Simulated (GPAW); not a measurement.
## Ti chain with one S atom in line: current against bias, fitted and tested on a withheld row

System: Ti chain with one S atom in line, 14 Ti and 1 S in the cell. Cell as run: a = 9.000, b = 9.000, c = 34.013 Å, angles 90.0, 90.0, 90.0°, 15 atoms. From the study “Settings that the conductance of a Ti chain with one S atom in line needs”.

Method: GPAW LCAO, PAW setups; Landauer transmission from Green's functions with principal layers (ASE), zero bias; GPAW LCAO, PAW setups; Landauer transmission from Green's functions with principal layers (ASE), zero bias (GPAW 26.7.0). Settings shared by all rows: szp(dzp) basis, PBE, grid spacing 0.2 Å, smearing width 0.1 eV, energies (-2, 2, 0.05) eV, broadening 0.0001 eV, 1×1×3 SCF mesh, 10 k-points along the leads, period 11.5 Å, temperature 77 K. The geometry was built from estimated bond lengths and not relaxed, so the numbers describe this model structure. The run had no spin polarisation, so a magnetic state, which chains and small molecules with open shells often have, wasn't tested. The currents use the zero-bias T(E) throughout, which holds only while the bias is small against the distance to the nearest feature.

Current through one cell, from the zero-bias transmission. not self-consistent under bias; the bias window is split evenly.

Results; the value marked ? is withheld:

```
bias (V)  current (μA)
     0.1          14.8
     0.2          29.5
     0.5             ?
       1         142.0
     1.5         195.4
       2         234.4
```

Q: What current should the row at bias = 0.5 V hold? Fit a suitable law to the other rows.

**Law.** With a transmission fixed at zero bias and a window split evenly, the current is odd in the bias: the first term is the conductance and the next ones follow the change of the transmission across the window. In symbols, I = c1 V + c3 V³ + c5 V⁵, with current in μA.

**Fit.** Least squares on 5 rows gives c1 = 151.551, c3 = -10.433 and c5 = 0.46013.

```
bias (V)  computed     fit  computed − fit
     0.1      14.8   15.14           -0.34
     0.2      29.5   30.23           -0.73
       1     142.0  141.58            0.42
     1.5     195.4  195.61           -0.21
       2     234.4  234.36            0.04
```

In this fit the linear term is a conductance of 1.96 G₀ (G₀ = 77.48 μS).

**Prediction.** At bias = 0.5 V the law predicts 74.49 μA. The computed value is 73.6 μA, 0.89 below the prediction (1.2 % of it). The row lies between fitted rows, so this is an interpolation. The miss is 2.1 times the rms residual of the fit, 0.42.

The run (GPAW, transmission, PBE, LCAO, Ti14S, 15 atoms, k-mesh 1×1×3, basis szp(dzp), transverse mesh 1×1) took 1.7 min on 1 thread of Arm Neoverse V2, shared host.

[Logs are printed without paths, hosts, clocks, repeated set-up lines and the standing remarks that a program may print on its own settings, such as how far it seeks lower states.]

[Hosts, paths, dates, database ids (printed as entryN), source tags and the programs' standing remarks are cut or masked in the printed files.]
